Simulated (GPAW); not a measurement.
## 1T-TiS2 monolayer in an electric field

How does 1T-TiS2 monolayer screen a perpendicular field?

Calculated with GPAW 26.7.0; GPAW, PAW setups; layer in a repeated cell with vacuum, relaxation of atoms and in-plane cell, in the first sound run; inputs show where later runs differ.

### Step 1. The structure

The cell holds 3 atoms: 2 S and 1 Ti. Its edges and angles: a = 3.410 Å, b = 3.410 Å, c = 21.114 Å, α = 90.0°, β = 90.0°, γ = 120.0°. Vacuum lies along c.

### Step 2. Relaxation

Forces are removed first; all later runs use this geometry.

Input file run.py:

```python
import json
import numpy as np
from ase import Atoms
from ase.filters import FrechetCellFilter
from ase.optimize import BFGS
from gpaw import GPAW, PW

slab = Atoms(
    ['S', 'Ti', 'S'],
    positions=[
        [1.70500, 0.98438, 9.00000],
        [0.00000, 0.00000, 10.55694],
        [-0.00000, 1.96876, 12.11388]],
    cell=[[3.41, 0.0, 0.0], [-1.705, 2.95315, 0.0], [0.0, 0.0, 21.1139]],
    pbc=[True, True, True])

slab.calc = GPAW(mode=PW(600), xc='PBE', kpts={'size': (9, 9, 1), 'gamma': True},
                 occupations={'name': 'fermi-dirac', 'width': 0.05}, nbands='160%',
                 convergence={'density': 1e-05}, maxiter=200,
                 symmetry={'tolerance': 1e-3}, txt='slab.txt')
result = {}
# The in-plane cell is free; stress needs a cell that repeats along all three vectors
path = []
opt = BFGS(FrechetCellFilter(slab, mask=[1, 1, 0, 0, 0, 1]), maxstep=0.2)
opt.attach(lambda: path.append((slab.get_potential_energy(), slab.positions.tolist(), slab.get_forces().tolist())))
result['relaxed'] = bool(opt.run(fmax=0.02, steps=45))
result['path'] = path
result['cell'] = slab.cell.tolist()
print('in-plane lattice', slab.cell.cellpar().round(4)[[0, 1, 5]])
energy = slab.get_potential_energy()
fermi = slab.calc.get_fermi_level()
v = slab.calc.get_electrostatic_potential().mean((0, 1)) - fermi
n = slab.calc.get_pseudo_density().mean((0, 1))
L = slab.cell[2, 2]
z = np.arange(len(v)) * L / len(v)
low, high = slab.positions[:, 2].min(), slab.positions[:, 2].max()
below, above = np.interp([low - 6.8, high + 6.8], z, v)
slopes = [np.interp(x, z, np.gradient(v, z)) for x in (low - 6.8, high + 6.8)]
eps = np.array([[slab.calc.get_eigenvalues(k, s) for k in range(len(slab.calc.get_ibz_k_points()))]
                for s in range(slab.calc.get_number_of_spins())]) - fermi
top, bottom = eps[eps < 0].max(), eps[eps > 0].min()
dipole = slab.get_dipole_moment()[2]
print(f'energy {energy:.4f} eV, Fermi level {fermi:.4f} eV, dipole {dipole:.5f} e A')
print(f'potential 6.8 A off the faces, from the Fermi level: lower {below:.4f} eV, upper {above:.4f} eV')
print(f'slope of the potential there: lower {slopes[0]:.5f}, upper {slopes[1]:.5f} eV/A')
print(f'nearest levels on the mesh: {top:.4f} and {bottom:.4f} eV')
print('magnetic moment', round(slab.get_magnetic_moment(), 3))
result.update(energy=energy, fermi=fermi, dipole=dipole, below=below, above=above, slopes=slopes, edges=[top, bottom],
              z=z.tolist(), v=v.tolist(), n=n.tolist(), positions=slab.positions.tolist(),
              forces=slab.get_forces(apply_constraint=False).tolist(), moments=slab.get_magnetic_moments().tolist())
json.dump(result, open('result.json', 'w'))
```

Command:

```bash
$ OMP_NUM_THREADS=1 OPENBLAS_NUM_THREADS=1 python run.py
```

Output:

```text
Step          Energy          fmax
BFGS:    0      -18.553650        1.443075
BFGS:    1      -18.617056        1.200737
BFGS:    2      -18.731148        0.331928
BFGS:    3      -18.736279        0.179071
BFGS:    4      -18.737965        0.153490
BFGS:    5      -18.747688        0.044700
BFGS:    6      -18.748271        0.009571
in-plane lattice [  3.4083   3.4083 120.    ]
energy -18.7454 eV, Fermi level -2.6349 eV, dipole -0.00019 e A
potential 6.8 A off the faces, from the Fermi level: lower 5.7831 eV, upper 5.7839 eV
slope of the potential there: lower -0.00015, upper -0.00017 eV/A
nearest levels on the mesh: -0.5464 and 0.0154 eV
magnetic moment 0.0
```

The job ended after 3.3 min (1 thread of Arm Neoverse V1, shared host; peak memory 0.31 GiB).

This step gave:

```yaml
dipole_along_the_normal: -1.90e-4 e·Å
levels_nearest_the_fermi_level_on_the_mesh: -0.5464, 0.01542 eV from the Fermi level
```

Electrostatic potential energy of an electron (without an applied field's), less the Fermi level, planar mean against z:

| z (Å) | electrostatic potential energy of an electron (without an applied field's), less the Fermi level, planar mean (eV) |
| --- | --- |
| 0 | 5.78 |
| 1 | 5.78 |
| 2 | 5.78 |
| 3 | 5.78 |
| 4 | 5.78 |
| 5 | 5.78 |
| 6 | 5.78 |
| 7 | 5.73 |
| 8 | 4.53 |
| 9 | -13.9 |
| 10 | -6.63 |
| 11 | -8.30 |
| 12 | -15.6 |
| 13 | 3.98 |
| 14 | 5.71 |
| 15 | 5.78 |
| 16 | 5.78 |
| 17 | 5.78 |
| 18 | 5.78 |
| 19 | 5.78 |
| 20 | 5.78 |
| 21 | 5.78 |

The pseudo valence density, planar mean by z:

| z (Å) | pseudo valence density, planar mean (e/Å³) |
| --- | --- |
| 5 | 6.0e-6 |
| 6 | 1.3e-4 |
| 7 | 0.00292 |
| 8 | 0.0721 |
| 9 | 0.361 |
| 10 | 0.534 |
| 11 | 0.666 |
| 12 | 0.359 |
| 13 | 0.0993 |
| 14 | 0.00427 |
| 15 | 1.8e-4 |
| 16 | 8.2e-6 |

The relaxation lowered the energy of the cell by 0.195 eV (energies extrapolated to zero smearing; the optimiser's log prints free energies). The largest force left on a free atom is 0.0096 eV/Å.

### Step 3. Plane waves, PBE

The work function is the vacuum plateau of the electrostatic potential less the Fermi level; a dipole layer lets the two faces have plateaus of their own.

This step: GPAW, PAW setups; slab in vacuum (GPAW 26.7.0).

The cell differs from the one that the last finished run ended in (c 21.114 → 20.854 Å).

run.py: that of step 2 with these lines changed.

```diff
@@ -3,4 +3,2 @@
 from ase import Atoms
-from ase.filters import FrechetCellFilter
-from ase.optimize import BFGS
 from gpaw import GPAW, PW
@@ -10,21 +8,14 @@
     positions=[
-        [1.70500, 0.98438, 9.00000],
-        [0.00000, 0.00000, 10.55694],
-        [-0.00000, 1.96876, 12.11388]],
-    cell=[[3.41, 0.0, 0.0], [-1.705, 2.95315, 0.0], [0.0, 0.0, 21.1139]],
-    pbc=[True, True, True])
+        [1.70414, 0.98388, 9.00000],
+        [0.00000, -0.00000, 10.42712],
+        [-0.00000, 1.96777, 11.85425]],
+    cell=[[3.40828, 0.0, 0.0], [-1.70414, 2.95166, 0.0], [0.0, 0.0, 20.8542]],
+    pbc=[True, True, False])
 
-slab.calc = GPAW(mode=PW(600), xc='PBE', kpts={'size': (9, 9, 1), 'gamma': True},
+slab.calc = GPAW(mode=PW(400), xc='PBE', kpts={'size': (9, 9, 1), 'gamma': True},
                  occupations={'name': 'fermi-dirac', 'width': 0.05}, nbands='160%',
                  convergence={'density': 1e-05}, maxiter=200,
+                 poissonsolver={'dipolelayer': 'xy'},
                  symmetry={'tolerance': 1e-3}, txt='slab.txt')
 result = {}
-# The in-plane cell is free; stress needs a cell that repeats along all three vectors
-path = []
-opt = BFGS(FrechetCellFilter(slab, mask=[1, 1, 0, 0, 0, 1]), maxstep=0.2)
-opt.attach(lambda: path.append((slab.get_potential_energy(), slab.positions.tolist(), slab.get_forces().tolist())))
-result['relaxed'] = bool(opt.run(fmax=0.02, steps=45))
-result['path'] = path
-result['cell'] = slab.cell.tolist()
-print('in-plane lattice', slab.cell.cellpar().round(4)[[0, 1, 5]])
 energy = slab.get_potential_energy()
```

Output:

```text
energy -18.6662 eV, Fermi level -2.5956 eV, dipole 0.00045 e A
potential 6.8 A off the faces, from the Fermi level: lower 5.7885 eV, upper 5.7804 eV
slope of the potential there: lower -0.00003, upper 0.00003 eV/A
nearest levels on the mesh: -0.5474 and 0.0138 eV
magnetic moment 0.0
```

Wall time 18 s (1 thread); peak memory 0.18 GiB.

This step gave:

* dipole along the normal: 4.52e-4 e·Å
* levels nearest the Fermi level on the mesh: -0.5474, 0.01380 eV from the Fermi level
* upper work function: 5.780 eV
* lower work function: 5.788 eV

Table of electrostatic potential energy of an electron (without an applied field's), less the Fermi level, planar mean by z:

z (Å), electrostatic potential energy of an electron (without an applied field's), less the Fermi level, planar mean (eV) and a bar from the least value:
```
        0        5.8 ##############################
        1        5.8 ##############################
        2        5.8 ##############################
        3        5.8 ##############################
        4        5.8 ##############################
        5        5.8 ##############################
        6        5.8 ##############################
        7        5.7 ##############################
        8        3.9 ###########################
        9      -15.6 
       10       -8.6 ##########
       11       -6.5 #############
       12      -13.4 ###
       13        4.6 ############################
       14        5.7 ##############################
       15        5.8 ##############################
       16        5.8 ##############################
       17        5.8 ##############################
       18        5.8 ##############################
       19        5.8 ##############################
       20        5.8 ##############################
```

Pseudo valence density, planar mean against z:

| z (Å) | pseudo valence density, planar mean (e/Å³) |
| --- | --- |
| 5.5 | 4.0e-5 |
| 6.0 | 1.9e-4 |
| 6.5 | 9.3e-4 |
| 7.0 | 0.00441 |
| 7.5 | 0.0227 |
| 8.0 | 0.107 |
| 8.5 | 0.318 |
| 9.0 | 0.366 |
| 9.5 | 0.434 |
| 10.0 | 0.673 |
| 10.5 | 1.16 |
| 11.0 | 0.533 |
| 11.5 | 0.441 |
| 12.0 | 0.360 |
| 12.5 | 0.249 |
| 13.0 | 0.0674 |
| 13.5 | 0.0143 |
| 14.0 | 0.00283 |
| 14.5 | 5.7e-4 |
| 15.0 | 1.2e-4 |
| 15.5 | 2.6e-5 |

The potential is flat to 3.0e-5 eV/Å where it is read, so the vacuum is wide enough.

### Step 4. Field on

A uniform field along the normal polarises the slab; the atoms stay fixed, so this is the electronic response alone.

run.py: that of step 3 with these lines changed.

```diff
@@ -4,2 +4,3 @@
 from gpaw import GPAW, PW
+from gpaw.external import ConstantElectricField
 
@@ -18,2 +19,3 @@
                  poissonsolver={'dipolelayer': 'xy'},
+                 external=ConstantElectricField(-0.2, [0, 0, 1]),
                  symmetry={'tolerance': 1e-3}, txt='slab.txt')
```

Output:

```text
energy -18.6716 eV, Fermi level -2.5970 eV, dipole -0.05360 e A
potential 6.8 A off the faces, from the Fermi level: lower 5.3044 eV, upper 6.2684 eV
slope of the potential there: lower -0.00003, upper 0.00003 eV/A
nearest levels on the mesh: -0.5475 and 0.0137 eV
magnetic moment 0.0
```

Run time: 60 s. Hardware: 1 thread; peak memory 0.25 GiB.

This step gave:

```yaml
dipole_along_the_normal: -0.05360 e·Å
levels_nearest_the_fermi_level_on_the_mesh: -0.5475, 0.01370 eV from the Fermi level
potential_below_the_slab_the_applied_field_s_own_ramp_left_out: 5.304 eV from the Fermi level
potential_above_the_slab_the_applied_field_s_own_ramp_left_out: 6.268 eV from the Fermi level
```

The electrostatic potential energy of an electron (without an applied field's), less the Fermi level, planar mean by z:

| z (Å) | electrostatic potential energy of an electron (without an applied field's), less the Fermi level, planar mean (eV) |
| --- | --- |
| 0 | 5.79 |
| 1 | 5.30 |
| 2 | 5.30 |
| 3 | 5.30 |
| 4 | 5.30 |
| 5 | 5.30 |
| 6 | 5.30 |
| 7 | 5.23 |
| 8 | 3.45 |
| 9 | -15.9 |
| 10 | -8.67 |
| 11 | -6.37 |
| 12 | -13.1 |
| 13 | 5.03 |
| 14 | 6.21 |
| 15 | 6.27 |
| 16 | 6.27 |
| 17 | 6.27 |
| 18 | 6.27 |
| 19 | 6.27 |
| 20 | 6.27 |

Force by atom:

| atom | x (eV/Å) | y (eV/Å) | z (eV/Å) | size |
| --- | --- | --- | --- | --- |
| S1 | 0.0000 | 0.0000 | 0.0310 | 0.0310 |
| Ti2 | 0.0000 | 0.0000 | -0.0586 | 0.0586 |
| S3 | 0.0000 | 0.0000 | 0.0276 | 0.0276 |

The dipole is now -0.0536 e Å, against 4.5e-4 in the run without a field.

### Step 5. In a field

run.py: that of step 4 with these lines changed.

```diff
@@ -19,3 +19,3 @@
                  poissonsolver={'dipolelayer': 'xy'},
-                 external=ConstantElectricField(-0.2, [0, 0, 1]),
+                 external=ConstantElectricField(-0.1, [0, 0, 1]),
                  symmetry={'tolerance': 1e-3}, txt='slab.txt')
```

Output:

```text
energy -18.6676 eV, Fermi level -2.5960 eV, dipole -0.02679 e A
potential 6.8 A off the faces, from the Fermi level: lower 5.5439 eV, upper 6.0259 eV
slope of the potential there: lower -0.00003, upper 0.00003 eV/A
nearest levels on the mesh: -0.5474 and 0.0138 eV
magnetic moment 0.0
```

The job ended after 67 s (1 thread; peak memory 0.25 GiB).

Numbers from this step:

```
dipole along the normal                                         : -0.02679 e·Å
levels nearest the Fermi level on the mesh                      : -0.5474, 0.01378 eV from the Fermi level
potential below the slab, the applied field's own ramp left out : 5.544 eV from the Fermi level
potential above the slab, the applied field's own ramp left out : 6.026 eV from the Fermi level
```

Electrostatic potential energy of an electron (without an applied field's), less the Fermi level, planar mean against z:

z (Å), electrostatic potential energy of an electron (without an applied field's), less the Fermi level, planar mean (eV) and a bar from the least value:
```
        0        5.8 ##############################
        1        5.5 #############################
        2        5.5 #############################
        3        5.5 #############################
        4        5.5 #############################
        5        5.5 #############################
        6        5.5 #############################
        7        5.5 #############################
        8        3.7 ###########################
        9      -15.7 
       10       -8.6 ##########
       11       -6.4 #############
       12      -13.3 ###
       13        4.8 ############################
       14        6.0 ##############################
       15        6.0 ##############################
       16        6.0 ##############################
       17        6.0 ##############################
       18        6.0 ##############################
       19        6.0 ##############################
       20        6.0 ##############################
```

The dipole is now -0.0268 e Å, against 4.5e-4 in the run without a field.

### Step 6. In a field

run.py: that of step 5 with these lines changed.

```diff
@@ -19,3 +19,3 @@
                  poissonsolver={'dipolelayer': 'xy'},
-                 external=ConstantElectricField(-0.1, [0, 0, 1]),
+                 external=ConstantElectricField(-0.05, [0, 0, 1]),
                  symmetry={'tolerance': 1e-3}, txt='slab.txt')
```

Output:

```text
energy -18.6666 eV, Fermi level -2.5957 eV, dipole -0.01340 e A
potential 6.8 A off the faces, from the Fermi level: lower 5.6641 eV, upper 5.9050 eV
slope of the potential there: lower -0.00003, upper 0.00003 eV/A
nearest levels on the mesh: -0.5474 and 0.0138 eV
magnetic moment 0.0
```

It took 66 s on 1 thread; peak memory 0.25 GiB.

Electrostatic potential energy of an electron (without an applied field's), less the Fermi level, planar mean against z:

z (Å), electrostatic potential energy of an electron (without an applied field's), less the Fermi level, planar mean (eV) and a bar from the least value:
```
        0        5.8 ##############################
        1        5.7 ##############################
        2        5.7 ##############################
        3        5.7 ##############################
        4        5.7 ##############################
        5        5.7 ##############################
        6        5.7 ##############################
        7        5.6 ##############################
        8        3.8 ###########################
        9      -15.7 
       10       -8.6 ##########
       11       -6.5 #############
       12      -13.4 ###
       13        4.7 ############################
       14        5.9 ##############################
       15        5.9 ##############################
       16        5.9 ##############################
       17        5.9 ##############################
       18        5.9 ##############################
       19        5.9 ##############################
       20        5.9 ##############################
```

### Step 7. In a field

run.py: that of step 6 with these lines changed.

```diff
@@ -19,3 +19,3 @@
                  poissonsolver={'dipolelayer': 'xy'},
-                 external=ConstantElectricField(-0.05, [0, 0, 1]),
+                 external=ConstantElectricField(0.05, [0, 0, 1]),
                  symmetry={'tolerance': 1e-3}, txt='slab.txt')
```

Output:

```text
energy -18.6666 eV, Fermi level -2.5957 eV, dipole 0.01339 e A
potential 6.8 A off the faces, from the Fermi level: lower 5.9050 eV, upper 5.6641 eV
slope of the potential there: lower -0.00003, upper 0.00003 eV/A
nearest levels on the mesh: -0.5474 and 0.0138 eV
magnetic moment 0.0
```

The job ended after 66 s (1 thread; peak memory 0.25 GiB).

Electrostatic potential energy of an electron (without an applied field's), less the Fermi level, planar mean against z:

| z (Å) | electrostatic potential energy of an electron (without an applied field's), less the Fermi level, planar mean (eV) |
| --- | --- |
| 0 | 5.78 |
| 1 | 5.91 |
| 2 | 5.91 |
| 3 | 5.91 |
| 4 | 5.90 |
| 5 | 5.90 |
| 6 | 5.90 |
| 7 | 5.82 |
| 8 | 3.99 |
| 9 | -15.5 |
| 10 | -8.57 |
| 11 | -6.50 |
| 12 | -13.5 |
| 13 | 4.48 |
| 14 | 5.61 |
| 15 | 5.66 |
| 16 | 5.66 |
| 17 | 5.66 |
| 18 | 5.66 |
| 19 | 5.66 |
| 20 | 5.66 |

### Step 8. Field on

run.py: that of step 7 with these lines changed.

```diff
@@ -19,3 +19,3 @@
                  poissonsolver={'dipolelayer': 'xy'},
-                 external=ConstantElectricField(0.05, [0, 0, 1]),
+                 external=ConstantElectricField(0.1, [0, 0, 1]),
                  symmetry={'tolerance': 1e-3}, txt='slab.txt')
```

Output:

```text
energy -18.6676 eV, Fermi level -2.5960 eV, dipole 0.02679 e A
potential 6.8 A off the faces, from the Fermi level: lower 6.0259 eV, upper 5.5440 eV
slope of the potential there: lower -0.00003, upper 0.00003 eV/A
nearest levels on the mesh: -0.5474 and 0.0138 eV
magnetic moment 0.0
```

The job ended after 66 s (1 thread; peak memory 0.25 GiB).

The dipole is now 0.0268 e Å, against 4.5e-4 in the run without a field.

(Part 1 of 2 ends here.)

[Logs are printed without paths, hosts, clocks, repeated set-up lines and the standing remarks that a program may print on its own settings, such as how far it seeks lower states.]

[Hosts, paths, dates, database ids (printed as entryN), source tags and the programs' standing remarks are cut or masked in the printed files.]
